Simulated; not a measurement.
Entries from a set of simulations; values are calculated unless marked as measured.

```xyz
15
Lattice="3.800 0.000 0.000 0.000 6.008 0.000 0.000 0.000 25.412" Properties=species:S:1:pos:R:3 subject="Simulated STM of Rh(310)" method="plane-wave DFT, PBE-D3(BJ), built-in PAW; Tersoff-Hamann images (and 1 further level or step)" program="unnamed code" settings_of_one_run="cutoff 420 eV, 16×10×1 k-mesh, Fermi-Dirac occupations, smearing width 0.05 eV, surface Rh(310), biases (-0.05, -0.4, -1.2, 0.05, 0.4, 1.2) V, heights (3, 4.5) Å, PAW set soft 2" cost="4 runs, 9.3 min in all on 4 threads of AMD EPYC 7B13 (Zen 3), shared host (the runs of this entry)" notes="The program’s warnings: xc potential rough in thin density. Windows of 0.1 eV or less hold few states of the mesh, so their images are sensitive to sampling. The in-plane cell was held at the value typed in, not relaxed. Spin-orbit coupling is left out, which matters for the bands of elements this heavy." work_function="4.75 eV" filled_states_sample_bias_minus_0p05_v_setpoint_the_mean_density_at_3_a="corrugation 0.82 Å, highest over Rh" filled_states_sample_bias_minus_0p05_v_setpoint_the_mean_density_at_4p5_a="corrugation 0.49 Å, highest over Rh" filled_states_sample_bias_minus_0p4_v_setpoint_the_mean_density_at_3_a="corrugation 0.86 Å, highest over Rh" filled_states_sample_bias_minus_0p4_v_setpoint_the_mean_density_at_4p5_a="corrugation 0.51 Å, highest over Rh" filled_states_sample_bias_minus_1p2_v_setpoint_the_mean_density_at_3_a="corrugation 0.74 Å, highest over Rh" filled_states_sample_bias_minus_1p2_v_setpoint_the_mean_density_at_4p5_a="corrugation 0.44 Å, highest over Rh" empty_states_sample_bias_plus_0p05_v_setpoint_the_mean_density_at_3_a="corrugation 0.77 Å, highest over Rh" empty_states_sample_bias_plus_0p05_v_setpoint_the_mean_density_at_4p5_a="corrugation 0.46 Å, highest over Rh" empty_states_sample_bias_plus_0p4_v_setpoint_the_mean_density_at_3_a="corrugation 0.82 Å, highest over Rh" empty_states_sample_bias_plus_0p4_v_setpoint_the_mean_density_at_4p5_a="corrugation 0.48 Å, highest over Rh" empty_states_sample_bias_plus_1p2_v_setpoint_the_mean_density_at_3_a="corrugation 0.77 Å, highest over Rh" empty_states_sample_bias_plus_1p2_v_setpoint_the_mean_density_at_4p5_a="corrugation 0.43 Å, highest over Rh"
Rh    1.900    5.407    8.500
Rh    0.000    1.202    9.101
Rh    1.900    3.004    9.702
Rh    0.000    4.807   10.302
Rh    1.900    0.601   10.903
Rh    0.000    2.415   11.468
Rh    1.900    4.196   12.089
Rh    0.000   -0.008   12.693
Rh    1.900    1.789   13.284
Rh    0.000    3.560   13.885
Rh    1.900    5.370   14.472
Rh    0.000    1.198   15.113
Rh    1.900    2.997   15.691
Rh    0.000    4.800   16.215
Rh    1.900    0.574   16.766
```

[Logs are printed without paths, hosts, clocks, repeated set-up lines and the standing remarks that a program may print on its own settings, such as how far it seeks lower states.]

[Hosts, paths, dates, database ids (printed as entryN), source tags and the programs' standing remarks are cut or masked in the printed files.]
